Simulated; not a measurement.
## 4-layer alpha-Al2Se3 ferroelectric layer (AB) in a perpendicular field

What dipole does a perpendicular field induce in the 4-layer alpha-Al2Se3 ferroelectric layer (AB)? A positive field points along +c.

Method: plane-wave DFT, PBE-D3(BJ), built-in PAW.

## 1. Starting point

The cell holds 20 atoms: 12 Se and 8 Al. Cell: a = 3.790 Å, b = 3.790 Å, c = 102.448 Å, α = 90.0°, β = 90.0°, γ = 120.0°. Regions: layer 1: alpha-Al2Se3 ferroelectric layer, 5 atoms (3 Se and 2 Al); layer 2: alpha-Al2Se3 ferroelectric layer, 5 atoms (3 Se and 2 Al); layer 3: alpha-Al2Se3 ferroelectric layer, 5 atoms (3 Se and 2 Al); layer 4: alpha-Al2Se3 ferroelectric layer, 5 atoms (3 Se and 2 Al). Vacuum lies along c.

## 2. Relaxation

The starting cell is a guess, so the in-plane lattice and the atoms are relaxed first, with the slab cut off from its images along the normal.

The input, input.yaml:

```yaml
crystal:
  lattice:
    - [3.79, 0.0, 0.0]
    - [-1.895, 3.2822362803, 0.0]
    - [0.0, 0.0, 102.448473841]
  atoms:
    - { symbol: Se, position: [0.0, 0.0, 0.3255294955] }
    - { symbol: Al, position: [0.3333333333, 0.6666666667, 0.3379258429] }
    - { symbol: Se, position: [0.3333333333, 0.6666666667, 0.3614498634] }
    - { symbol: Al, position: [0.6666666667, 0.3333333333, 0.3778691571] }
    - { symbol: Se, position: [0.0, 0.0, 0.3900704126] }
    - { symbol: Se, position: [0.6666666667, 0.3333333333, 0.4203295261] }
    - { symbol: Al, position: [0.0, 0.0, 0.4327258735] }
    - { symbol: Se, position: [0.0, 0.0, 0.456249894] }
    - { symbol: Al, position: [0.3333333333, 0.6666666667, 0.4726691878] }
    - { symbol: Se, position: [0.6666666667, 0.3333333333, 0.4848704432] }
    - { symbol: Se, position: [0.0, 0.0, 0.5151295568] }
    - { symbol: Al, position: [0.3333333333, 0.6666666667, 0.5275259042] }
    - { symbol: Se, position: [0.3333333333, 0.6666666667, 0.5510499247] }
    - { symbol: Al, position: [0.6666666667, 0.3333333333, 0.5674692184] }
    - { symbol: Se, position: [0.0, 0.0, 0.5796704739] }
    - { symbol: Se, position: [0.6666666667, 0.3333333333, 0.6099295874] }
    - { symbol: Al, position: [0.0, 0.0, 0.6223259349] }
    - { symbol: Se, position: [0.0, 0.0, 0.6458499554] }
    - { symbol: Al, position: [0.3333333333, 0.6666666667, 0.6622692491] }
    - { symbol: Se, position: [0.6666666667, 0.3333333333, 0.6744705045] }
  periodic: [true, true, false]
kpoints:
  mp_grid: { grid: [12, 12, 1] }
hamiltonian:
  xc: pbe
  dispersion: d3bj
scf:
  occupations: { method: fermi_dirac, width: 0.05 }
  convergence: { dr2_threshold: 1.0e-09 }
relax:
  f_tol: 0.004
  max_steps: 90
  cell: {}
output:
  write_potential: true
  write_density: true
  volumetric_format: npy
```

Started as:

```
dft run input.yaml --threads 4 --pin off --max-ram 16384MiB --backend cpu --events-out ev --progress --plain --runs-dir out
```

Numbers of over 12 decimals in the logs are rounded to 6 here.

What it wrote:

```text
Warning: relax.cell: scf.convergence.dr2_threshold = 1e-9 eV is looser than the 9.5560139369e-11 eV advised for a relaxation that steers and ends on the stress (1e-10 eV for each atom of the cell: 20, times the square of relax.cell.stress_2d_tol = 0.05 N/m over 45.7 Å (the atoms' height at the walk's start and 5 Å past either face), 1.093e-2 GPa, over a crystal's default 0.05). What an SCF threshold leaves in a stress goes as its square root, and in the free energy as the threshold itself, and one threshold admits the most on a small cell: [figures from the program's tests cut] Set scf.convergence.dr2_threshold to 9.5560139369e-11 eV or tighter. [rest of the remark cut]
Engine: dft, aarch64-unknown-linux-gnu
Pseudopotentials: kind: paw
Pseudopotential: Se, paw, valence charge 16, recommended cutoff 420 eV (normal), Se.paw
Pseudopotential: Al, paw, valence charge 3, recommended cutoff 420 eV (normal), Al.paw
Functional definition: PBE
  parameter kappa = 0.804
  parameter beta = 0.066725
  exchange = pbe_x(kappa = kappa, mu = beta*pi^2/3)
  correlation = pbe_c(beta = beta)
Crystal: 20 atoms, lattice volume = 1274.426 Å³
Basis set: ecut = 420 eV, 24991 PW (Γ), exchange–correlation on 54×54×1440 points (8 copies of the dense FFT grid, shifted against one another)
Bands: 130, of which v1, the nominal top of the filled ones, is band 108 counted from 1 (107 counted from 0)
Symmetry: 6 space group operations
Space group: P3m1 (ITA 156), of the structure as read, at distance tolerance 1.1e-4 Å
k-points: 19 of 144 (time reversal used)
Non-local potential: Se, projectors of the file, l = 0: 2, l = 1: 2, l = 2: 3, l = 3: 1
Non-local potential: Al, projectors of the file, l = 0: 2, l = 1: 2, l = 2: 1
PAW form: soft (Blöchl's): semilocal exchange-correlation on the pseudo side does not see the compensation charge
PAW one-centre angular grid: Se, 590 points (default); XC on 64 Gauss nodes
PAW one-centre angular grid: Al, 110 points (default); XC on 64 Gauss nodes
Initial density: superposition of atomic densities (neutral atoms: chi_scale 0, normalization atom), corrected by the library's trained network
Initial wavefunctions: pseudopotential atomic-orbital guess
Functional: x = pbe(κ = 0.804, μ = 0.219515), c = pbe(β = 0.066725)
SCF iter   1: F=—  HF=-69950.813816 eV  |F-HF|=—  |Δ(HF+E_count)|=         —  Δρ=1.71e-3  dr2=4.37e0  ethr=1.77e-3  ⟨swp⟩=10.7  Hψ=12560  notcnv=0  defer=120
preconditioner: auto → LDOS  [metal: Δε(μ)=0.083 eV  Ē_g=9.124 eV  σ=0.050 eV  W_gap=0.36  n_scr=192 (ndim 8)  ℏωp=10.2 eV  f_vac=0.618  D(μ)=0.82/eV (n_scr^D=10)  β→1.0]
SCF iter   2: F=—  HF=-69951.249893 eV  |F-HF|=—  |Δ(HF+E_count)|=   4.36e-1  Δρ=5.26e-3  dr2=4.69e0  ethr=1.77e-3  ⟨swp⟩=3.9  Hψ=3756  notcnv=0  defer=246
SCF iter   3: F=—  HF=-69950.918416 eV  |F-HF|=—  |Δ(HF+E_count)|=   3.31e-1  Δρ=3.67e-3  dr2=2.25e0  ethr=1.77e-3  ⟨swp⟩=2.6  Hψ=3123  notcnv=0  defer=235
SCF iter   4: F=—  HF=-69950.688898 eV  |F-HF|=—  |Δ(HF+E_count)|=   2.30e-1  Δρ=2.31e-3  dr2=1.28e0  ethr=1.04e-3  ⟨swp⟩=3.5  Hψ=4400  notcnv=0  defer=230
SCF iter   5: F=—  HF=-69950.638016 eV  |F-HF|=—  |Δ(HF+E_count)|=   5.09e-2  Δρ=2.92e-3  dr2=3.05e1  ethr=5.94e-4  ⟨swp⟩=4.4  Hψ=4651  notcnv=0  defer=247  recentre
SCF iter   6: F=—  HF=-69950.618645 eV  |F-HF|=—  |Δ(HF+E_count)|=   1.94e-2  Δρ=6.80e-4  dr2=1.01e0  ethr=5.94e-4  ⟨swp⟩=2.9  Hψ=3507  notcnv=0  defer=237
SCF iter   7: F=—  HF=-69950.595979 eV  |F-HF|=—  |Δ(HF+E_count)|=   2.27e-2  Δρ=4.30e-4  dr2=9.19e-1  ethr=4.67e-4  ⟨swp⟩=2.3  Hψ=3360  notcnv=0  defer=237
SCF iter   8: F=—  HF=-69950.566527 eV  |F-HF|=—  |Δ(HF+E_count)|=   2.95e-2  Δρ=4.10e-4  dr2=7.29e-1  ethr=4.25e-4  ⟨swp⟩=2.2  Hψ=2703  notcnv=0  defer=239
SCF iter   9: F=—  HF=-69950.552768 eV  |F-HF|=—  |Δ(HF+E_count)|=   1.38e-2  Δρ=3.95e-4  dr2=6.39e-1  ethr=3.38e-4  ⟨swp⟩=2.0  Hψ=3112  notcnv=0  defer=243
SCF iter  10: F=—  HF=-69950.534731 eV  |F-HF|=—  |Δ(HF+E_count)|=   1.80e-2  Δρ=3.58e-4  dr2=5.12e-1  ethr=2.96e-4  ⟨swp⟩=2.1  Hψ=2673  notcnv=0  defer=247
SCF iter  11: F=—  HF=-69950.516092 eV  |F-HF|=—  |Δ(HF+E_count)|=   1.86e-2  Δρ=1.57e-4  dr2=3.73e-2  ethr=2.37e-4  ⟨swp⟩=2.9  Hψ=3323  notcnv=0  defer=229
SCF iter  12: F=—  HF=-69950.518546 eV  |F-HF|=—  |Δ(HF+E_count)|=   2.45e-3  Δρ=2.33e-4  dr2=2.32e-1  ethr=1.73e-5  ⟨swp⟩=2.0  Hψ=2935  notcnv=0  defer=229
SCF iter  13: F=—  HF=-69950.516787 eV  |F-HF|=—  |Δ(HF+E_count)|=   1.76e-3  Δρ=2.47e-4  dr2=2.48e-1  ethr=1.73e-5  ⟨swp⟩=1.9  Hψ=2962  notcnv=0  defer=227
SCF iter  14: F=—  HF=-69950.515284 eV  |F-HF|=—  |Δ(HF+E_count)|=   1.50e-3  Δρ=3.87e-5  dr2=6.99e-4  ethr=1.73e-5  ⟨swp⟩=1.7  Hψ=2407  notcnv=0  defer=227
SCF iter  15: F=—  HF=-69950.516910 eV  |F-HF|=—  |Δ(HF+E_count)|=   1.63e-3  Δρ=2.56e-4  dr2=2.78e-1  ethr=3.23e-7  ⟨swp⟩=3.0  Hψ=3345  notcnv=0  defer=227
SCF iter  16: F=—  HF=-69950.515197 eV  |F-HF|=—  |Δ(HF+E_count)|=   1.71e-3  Δρ=2.06e-5  dr2=1.11e-3  ethr=3.23e-7  ⟨swp⟩=2.7  Hψ=2817  notcnv=0  defer=227
SCF iter  17: F=—  HF=-69950.515199 eV  |F-HF|=—  |Δ(HF+E_count)|=   2.46e-6  Δρ=1.99e-5  dr2=1.48e-3  ethr=3.23e-7  ⟨swp⟩=2.1  Hψ=3142  notcnv=0  defer=224
SCF iter  18: F=—  HF=-69950.515191 eV  |F-HF|=—  |Δ(HF+E_count)|=   8.86e-6  Δρ=8.04e-6  dr2=2.31e-4  ethr=3.23e-7  ⟨swp⟩=1.9  Hψ=2751  notcnv=0  defer=224
SCF iter  19: F=—  HF=-69950.515190 eV  |F-HF|=—  |Δ(HF+E_count)|=   3.40e-7  Δρ=1.85e-6  dr2=1.34e-6  ethr=1.07e-7  ⟨swp⟩=1.6  Hψ=2412  notcnv=0  defer=224
SCF iter  20: F=—  HF=-69950.515384 eV  |F-HF|=—  |Δ(HF+E_count)|=   1.94e-4  Δρ=2.38e-6  dr2=1.19e-5  ethr=6.22e-10  ⟨swp⟩=3.3  Hψ=3933  notcnv=0  defer=224
SCF iter  21: F=—  HF=-69950.515384 eV  |F-HF|=—  |Δ(HF+E_count)|=   7.11e-8  Δρ=1.26e-6  dr2=1.92e-6  ethr=6.22e-10  ⟨swp⟩=1.9  Hψ=2471  notcnv=0  defer=224
SCF iter  22: F=—  HF=-69950.515384 eV  |F-HF|=—  |Δ(HF+E_count)|=   1.04e-8  Δρ=3.99e-7  dr2=2.36e-8  ethr=6.22e-10  ⟨swp⟩=2.0  Hψ=2860  notcnv=0  defer=224
SCF iter  23: F=—  HF=-69950.515384 eV  |F-HF|=—  |Δ(HF+E_count)|=   3.22e-9  Δρ=2.82e-7  dr2=2.34e-9  ethr=1.09e-11  ⟨swp⟩=3.0  Hψ=3514  notcnv=0  defer=224
SCF iter  24: F=-69950.515384 eV  HF=-69950.515384 eV  |F-HF|=7.92e-9  |Δ(HF+E_count)|=   1.64e-9  Δρ=1.53e-7  dr2=3.97e-10  ethr=1.00e-12  ⟨swp⟩=9.6  Hψ=14418  notcnv=0
SCF 1 converged in 24 iterations: F = -69950.515384 eV  dr2 = 3.97e-10
  greatest PAW one-centre occupation: 1.000 electrons in one spin orbital (limit 2), on the Se atom at site 17 (counted from 0), in its partial waves of l = 2
[...]
preconditioner: auto → LDOS  [metal: Δε(μ)=0.058 eV  Ē_g=9.429 eV  σ=0.050 eV  W_gap=0.28  n_scr=192 (ndim 8)  ℏωp=10.3 eV  f_vac=0.630  D(μ)=1.45/eV (n_scr^D=14)  β→1.0]
SCF iter   2: F=—  HF=-69951.454007 eV  |F-HF|=—  |Δ(HF+E_count)|=   2.97e-4  Δρ=3.24e-6  dr2=4.14e-7  ethr=7.75e-11  ⟨swp⟩=5.1  Hψ=8290  notcnv=0  defer=2
SCF iter   3: F=—  HF=-69951.454006 eV  |F-HF|=—  |Δ(HF+E_count)|=   1.67e-7  Δρ=2.80e-6  dr2=9.78e-7  ethr=7.75e-11  ⟨swp⟩=3.6  Hψ=5056  notcnv=0  defer=1
SCF iter   4: F=—  HF=-69951.454006 eV  |F-HF|=—  |Δ(HF+E_count)|=   1.10e-7  Δρ=1.34e-6  dr2=1.62e-7  ethr=7.75e-11  ⟨swp⟩=3.4  Hψ=4082  notcnv=0  defer=1
SCF iter   5: F=—  HF=-69951.454006 eV  |F-HF|=—  |Δ(HF+E_count)|=   1.23e-8  Δρ=8.15e-7  dr2=1.90e-8  ethr=7.50e-11  ⟨swp⟩=2.7  Hψ=3293  notcnv=0  defer=1
SCF iter   6: F=—  HF=-69951.454006 eV  |F-HF|=—  |Δ(HF+E_count)|=   4.19e-9  Δρ=4.22e-7  dr2=3.61e-9  ethr=8.80e-12  ⟨swp⟩=3.1  Hψ=3668  notcnv=0  defer=1
SCF iter   7: F=-69951.454006 eV  HF=-69951.454006 eV  |F-HF|=1.41e-9  |Δ(HF+E_count)|=  4.37e-11  Δρ=2.01e-7  dr2=8.02e-10  ethr=1.00e-12  ⟨swp⟩=17.3  Hψ=19720  notcnv=0
SCF 9 converged in 7 iterations: F = -69951.454006 eV  dr2 = 8.02e-10
  Residual-converged pass: ⟨swp⟩=1.1  Hψ=2547  notcnv=0  max |occ|·‖R‖ = 7.0e-9 eV (tolerance 1.0e-8 eV)  dr2=8.02e-10  dr2_onsite=5.07e-11  max |Δocc| = 5.9e-13
relax step   9: F+E_penalty+E_count = -69951.45400625 eV  Δ(F+E_penalty+E_count) = +1.516e-3 eV  max|allowed force component| = 7.185e-4 eV/Å  Δτ_max = 0.0000 Å  P = -0.032 N/m  Ω = 1239.616 Å³  fix = [c, alpha, beta]  reactions: c -0.000 N/m  stress off target by 3.20e-2 N/m on what of the cell is left free  SCF on the basis re-selected at this cell (its energy is not comparable with the rows above)  (7 SCF iters)
basis re-selected at this cell: Δ(F+E_penalty+E_count) = +1.516e-3 eV, ΔP = -0.014 N/m vs the last step (what re-selecting the basis moved, of the pressure what is left beyond the Pulay correction that the steps carried, after the strain that the cell walked since its last selection, with what the two solves' SCF thresholds leave and, on support functions, any second-order correction that the steps lacked; it is no measure of the basis error at this ecutwfc). The dense FFT grid was sized anew with the basis: this SCF ran on 25×25×720 points, the steps before it on 27×27×720, so part of this shift can come from that change (see relax.cell in the input reference). [rest of the remark cut]
WARN: The output density's exchange-correlation potential varies sharply where the density is thin. Do not read a vacuum level from v_tot or v_xc, or from such a field of the output density. On a cell that repeats whose density bears no net charge and no dipole along the vacuum's axis use v_es (v_loc + v_h of the components); under efield.dipole_correction with no amplitude use v_es + v_field, which holds any externa [...]
SCF converged after 7 iterations
Free energy (F): -69951.454006 eV
Harris-Foulkes:  -69951.454006 eV  (|F-HF|=1.41e-9)
Internal energy: -69951.442735 eV  (E = F + TS)
E sigma→0 (E₀):  -69951.448370 eV
Entropy (-TS):   -0.011272 eV (-0.564 meV/atom)
Fermi energy:    -4.700643 eV
--- Per-component energies (eV) ---
  E_band       = -7353.554803
  E_kinetic    = 1621.150136
  E_local      = -4616302.761568  (includes V_loc(G=0)·N_el)
  E_nonlocal   = -7075.414084
  E_hartree    = 2306607.838387
  E_xc         = -1575.920558
  E_vxc        = -1419.991000  (∫ρ·V_xc dr)
  E_paw        = -26668.758165  (= ΣΔE_a)
  E_vpaw       = 2607.779111  (= ΣTr[D̂ρ^β])
  E_aug_tail   = -0.007151  (compensation charges beyond the density's cutoff)
  E_ewald      = 2273448.616669
  E_disp       = -6.186401  (pairwise vdW)
  E_smearing   = -0.011272  (= −TS)
  E_closure    = -0.000000  (closes the sum)
  Σ components = -69951.454006   (vs F -69951.454006, Δ=0.00e0)
--- Forces (eV/Å), atoms counted from 1 ---
  atom   1  Se     0.00000000     0.00000000    -0.00009726
  atom   2  Al     0.00000000    -0.00000000    -0.00020326
  atom   3  Se    -0.00000000     0.00000000     0.00030734
  atom   4  Al     0.00000000     0.00000000    -0.00030495
  atom   5  Se     0.00000000    -0.00000000    -0.00025718
  atom   6  Se    -0.00000000     0.00000000     0.00053551
  atom   7  Al     0.00000000    -0.00000000    -0.00025480
  atom   8  Se     0.00000000     0.00000000     0.00050665
  atom   9  Al     0.00000000     0.00000000     0.00071904
  atom  10  Se     0.00000000    -0.00000000    -0.00002402
  atom  11  Se     0.00000000     0.00000000    -0.00026298
  atom  12  Al     0.00000000    -0.00000000    -0.00025580
  atom  13  Se     0.00000000     0.00000000    -0.00028743
  atom  14  Al     0.00000000     0.00000000    -0.00062655
  atom  15  Se     0.00000000    -0.00000000    -0.00007888
  atom  16  Se     0.00000000     0.00000000     0.00019752
  atom  17  Al     0.00000000    -0.00000000    -0.00037216
  atom  18  Se    -0.00000000     0.00000000     0.00062064
  atom  19  Al     0.00000000     0.00000000    -0.00019427
  atom  20  Se     0.00000000    -0.00000000     0.00034375
  max |Σ_I F_I| component: 1.09e-5 eV/Å
--- 2D stress c σ (N/m, compression-positive) ---
       -0.032041      -0.000000       0.000000
       -0.000000      -0.032041      -0.000000
        0.000000      -0.000000      -0.000000
  P = ½ c Tr σ = -0.0320 N/m
--- Band table (eV; the first three rows and the last of 19) ---
  k-point 0: bands = [... 104 lower, -5.2228, -5.2228, -4.7688, -4.7688, -4.4906, -3.7606, -3.1920, -3.1176, ... 18 higher]
  k-point 1: bands = [... 104 lower, -5.4183, -5.3299, -5.1137, -4.7263, -4.0697, -3.3311, -2.8017, -2.7404, ... 18 higher]
  k-point 2: bands = [... 104 lower, -5.7437, -5.5435, -5.3476, -4.7526, -3.6109, -2.9859, -2.8241, -2.4552, ... 18 higher]
  k-point 18: bands = [... 104 lower, -6.7247, -6.4352, -5.8340, -5.1831, -4.2525, -3.6949, -3.1502, -3.0087, ... 18 higher]
  the weakly bound empty levels are not read free of the cell's end (no_gap_told)
--- Relaxed structure (8 steps of the walk, 8 accepted, 1 SCFs on fresh bases) ---
  F+E_penalty+E_count = -69951.45400625 eV   max|allowed force component| = 7.185e-4 eV/Å   (the final SCF, on the basis selected at the relaxed cell)
  cell:  # Å, volume = 1239.6157 Å³
    - [3.737881, 0, 0]
    - [-1.868941, 3.237100, 0]
    - [0, 0, 102.448473841]
  atoms:
    - { symbol: Se, position: [3.933561399653739e-18, 7.86712279930748e-18, 0.332340] }
    - { symbol: Al, position: [0.333333, 0.666667, 0.343372] }
    - { symbol: Se, position: [0.333333, 0.666667, 0.366029] }
    - { symbol: Al, position: [0.666667, 0.333333, 0.381112] }
    - { symbol: Se, position: [1.8494854092122535e-18, 3.698970818424506e-18, 0.393273] }
    - { symbol: Se, position: [0.666667, 0.333333, 0.424242] }
    - { symbol: Al, position: [1.4229083365231452e-18, 2.8458166730462888e-18, 0.435190] }
    - { symbol: Se, position: [9.553004304452839e-19, 1.910600860890568e-18, 0.457904] }
    - { symbol: Al, position: [0.333333, 0.666667, 0.472921] }
    - { symbol: Se, position: [0.666667, 0.333333, 0.485103] }
    - { symbol: Se, position: [2.6035585438145296e-19, 5.2071170876290785e-19, 0.515580] }
    - { symbol: Al, position: [0.333333, 0.666667, 0.526535] }
    - { symbol: Se, position: [0.333333, 0.666667, 0.549253] }
    - { symbol: Al, position: [0.666667, 0.333333, 0.564263] }
    - { symbol: Se, position: [-1.8620452992238986e-18, -3.724090598447797e-18, 0.576446] }
    - { symbol: Se, position: [0.666667, 0.333333, 0.607451] }
    - { symbol: Al, position: [-2.266140202575507e-18, -4.532280405151012e-18, 0.618402] }
    - { symbol: Se, position: [-2.7253441645753515e-18, -5.450688329150701e-18, 0.641131] }
    - { symbol: Al, position: [0.333333, 0.666667, 0.656278] }
    - { symbol: Se, position: [0.666667, 0.333333, 0.668555] }
```

The job ended after 28 min (4 threads of Arm Neoverse V1, shared host; peak memory 4.4 GiB).

Step by step:

```csv
step,energy less that of the first step (eV),largest force component (eV/Å),volume (Å³)
1,0.0000,1.2685,1274.43
2,-0.8472,0.3761,1251.57
3,-0.9104,0.1799,1234.01
4,-0.9292,0.0556,1235.16
5,-0.9383,0.1030,1237.52
6,-0.9399,0.0379,1239.29
7,-0.9401,0.0137,1239.74
8,-0.9401,0.0007,1239.62
9*,-0.9386,0.0007,1239.62
```

Relaxation steps marked * repeat the geometry before them on a plane-wave basis chosen anew for their cell, so energy and pressure can jump there.

Forces are held to the 6 operations that the run works with; a distortion that breaks them can't arise in this run.

```csv
cell as run,before,after,change
a (Å),3.790,3.738,-1.4 %
b (Å),3.790,3.738,-1.4 %
```

The atoms that moved most (Å, along periodic axes as changes of fractional coordinates times the final cell, across vacuum about the mean position):

```csv
atom,dx,dy,dz,length
Se1,0.000,0.000,0.698,0.698
Al19,0.000,0.000,-0.614,0.614
Se20,0.000,0.000,-0.606,0.606
Al2,0.000,0.000,0.558,0.558
Se18,0.000,0.000,-0.483,0.483
Se3,0.000,0.000,0.469,0.469
Al17,0.000,0.000,-0.402,0.402
Se6,0.000,0.000,0.401,0.401
```

This step gave:

- energy at zero smearing: -69951.4484 eV

The lattice constant a goes from 3.790 to 3.738 Å.

[end of part 1 of 2]

[Logs are printed without paths, hosts, clocks, repeated set-up lines and the standing remarks that a program may print on its own settings, such as how far it seeks lower states.]

[Hosts, paths, dates, database ids (printed as entryN), source tags and the programs' standing remarks are cut or masked in the printed files.]

[Maps of the electrostatic potential energy from the program leave out the sawtooth potential of an applied field or a dipole correction, so their vacuum need not be flat; planar profiles and work functions include it.]
